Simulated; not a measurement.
# InHgH3 (model cell, started as cubic perovskite with Hg in the octahedra), mode at q = (-0.5, -0.5, -0.5) of 753.7i cm⁻¹, pattern of space group no. 140: energy from the parent against largest atomic shift, fitted and tested on a withheld row

System: InHgH3 (model cell, started as cubic perovskite with Hg in the octahedra), mode at q = (-0.5, -0.5, -0.5) of 753.7i cm⁻¹, pattern of space group no. 140, 2 In, 2 Hg and 6 H in the cell. Cell as run: a = 5.820, b = 5.820, c = 5.820 Å, angles 90.0, 60.0, 60.0°, 10 atoms. From the study “InHgH3 (model cell, started as cubic perovskite with Hg in the octahedra): following an unstable mode”.

Method: DFT PBE, scalar-relativistic, plane waves, PAW; PAW set soft_1. Settings shared by all rows: cutoff 420 eV, Methfessel-Paxton occupations, smearing width 0.2 eV. Each path keeps the symmetry of its pattern, so a lower phase may lie along a pattern not tried. Spin-orbit coupling is left out, which can matter for the heavy elements here. The starting cell was built on a prototype and not taken from a measurement, so the phase need not exist.

Results; the value marked ? is withheld:

| largest atomic shift (Å) | energy from the parent (meV/atom) |
| --- | --- |
| 0 | 0.00 |
| 0.04 | -0.56 |
| 0.08 | ? |
| 0.14 | -5.91 |
| 0.22 | -11.02 |
| 0.32 | -9.35 |
| 0.45 | 32.21 |

**Question.** Fit the rows given and predict the energy from the parent at largest atomic shift = 0.08 Å.

**Law.** Measured from the parent, where it is zero, the energy is expanded in even powers of the amplitude, as for a mode whose two signs are alike. In symbols, E = c2 u² + c4 u⁴ + c6 u⁶, with energy from the parent in meV/atom.

**Fit.** Least squares on 5 rows gives c2 = -351.092, c4 = 2555.38 and c6 = -178.287.

| largest atomic shift (Å) | computed | fit | computed − fit |
| --- | --- | --- | --- |
| 0.04 | -0.56 | -0.555 | -0.005 |
| 0.14 | -5.91 | -5.901 | -0.009 |
| 0.22 | -11.02 | -11.027 | 0.007 |
| 0.32 | -9.35 | -9.348 | -0.002 |
| 0.45 | 32.21 | 32.210 | 0.000 |

The quadratic term is negative, so the parent is unstable along this mode; the fit's minimum lies at u = 0.263 Å, 12.1 meV/atom down.

**Prediction.** At largest atomic shift = 0.08 Å the law predicts -2.142 meV/atom. The computed value is -2.16 meV/atom, 0.018 below the prediction. The row lies between fitted rows, so this is an interpolation. The miss is 3.2 times the rms residual of the fit, 0.006.

Measured cost of this study's runs, whether or not they are used above (PBE, InHgH3, cutoff 420 eV), all on 4 threads of Arm Neoverse V2, shared host:

| run | atoms | k-mesh | q-mesh | runs | wall time |
| --- | --- | --- | --- | --- | --- |
| SCF | 5 | 4×4×4 | – | 1 | 0.47 s |
| cell relaxation | 5 | 8×8×8 | – | 1 | 5.6 s |
| cell relaxation | 5 | 10×10×10 | – | 1 | 4.4 s |
| cell relaxation | 5 | 12×12×12 | – | 1 | 6.7 s |
| DFPT phonons | 5 | 12×12×12 | – | 1 | 52 s |
| DFPT phonons | 5 | 12×12×12 | 4×4×4 | 1 | 23 min |
| SCF | 10 | 10×10×10 | – | 15 | 3.2 to 7.9 s each |
| cell relaxation | 10 | 10×10×10 | – | 1 | 1.8 min |
| cell relaxation | 10 | 8×8×8 | – | 1 | 23 s |
| DFPT phonons | 10 | 8×8×8 | – | 1 | 7.5 min |

[Hosts, paths, dates, database ids (printed as entryN), source tags and the programs' standing remarks are cut or masked in the printed files.]
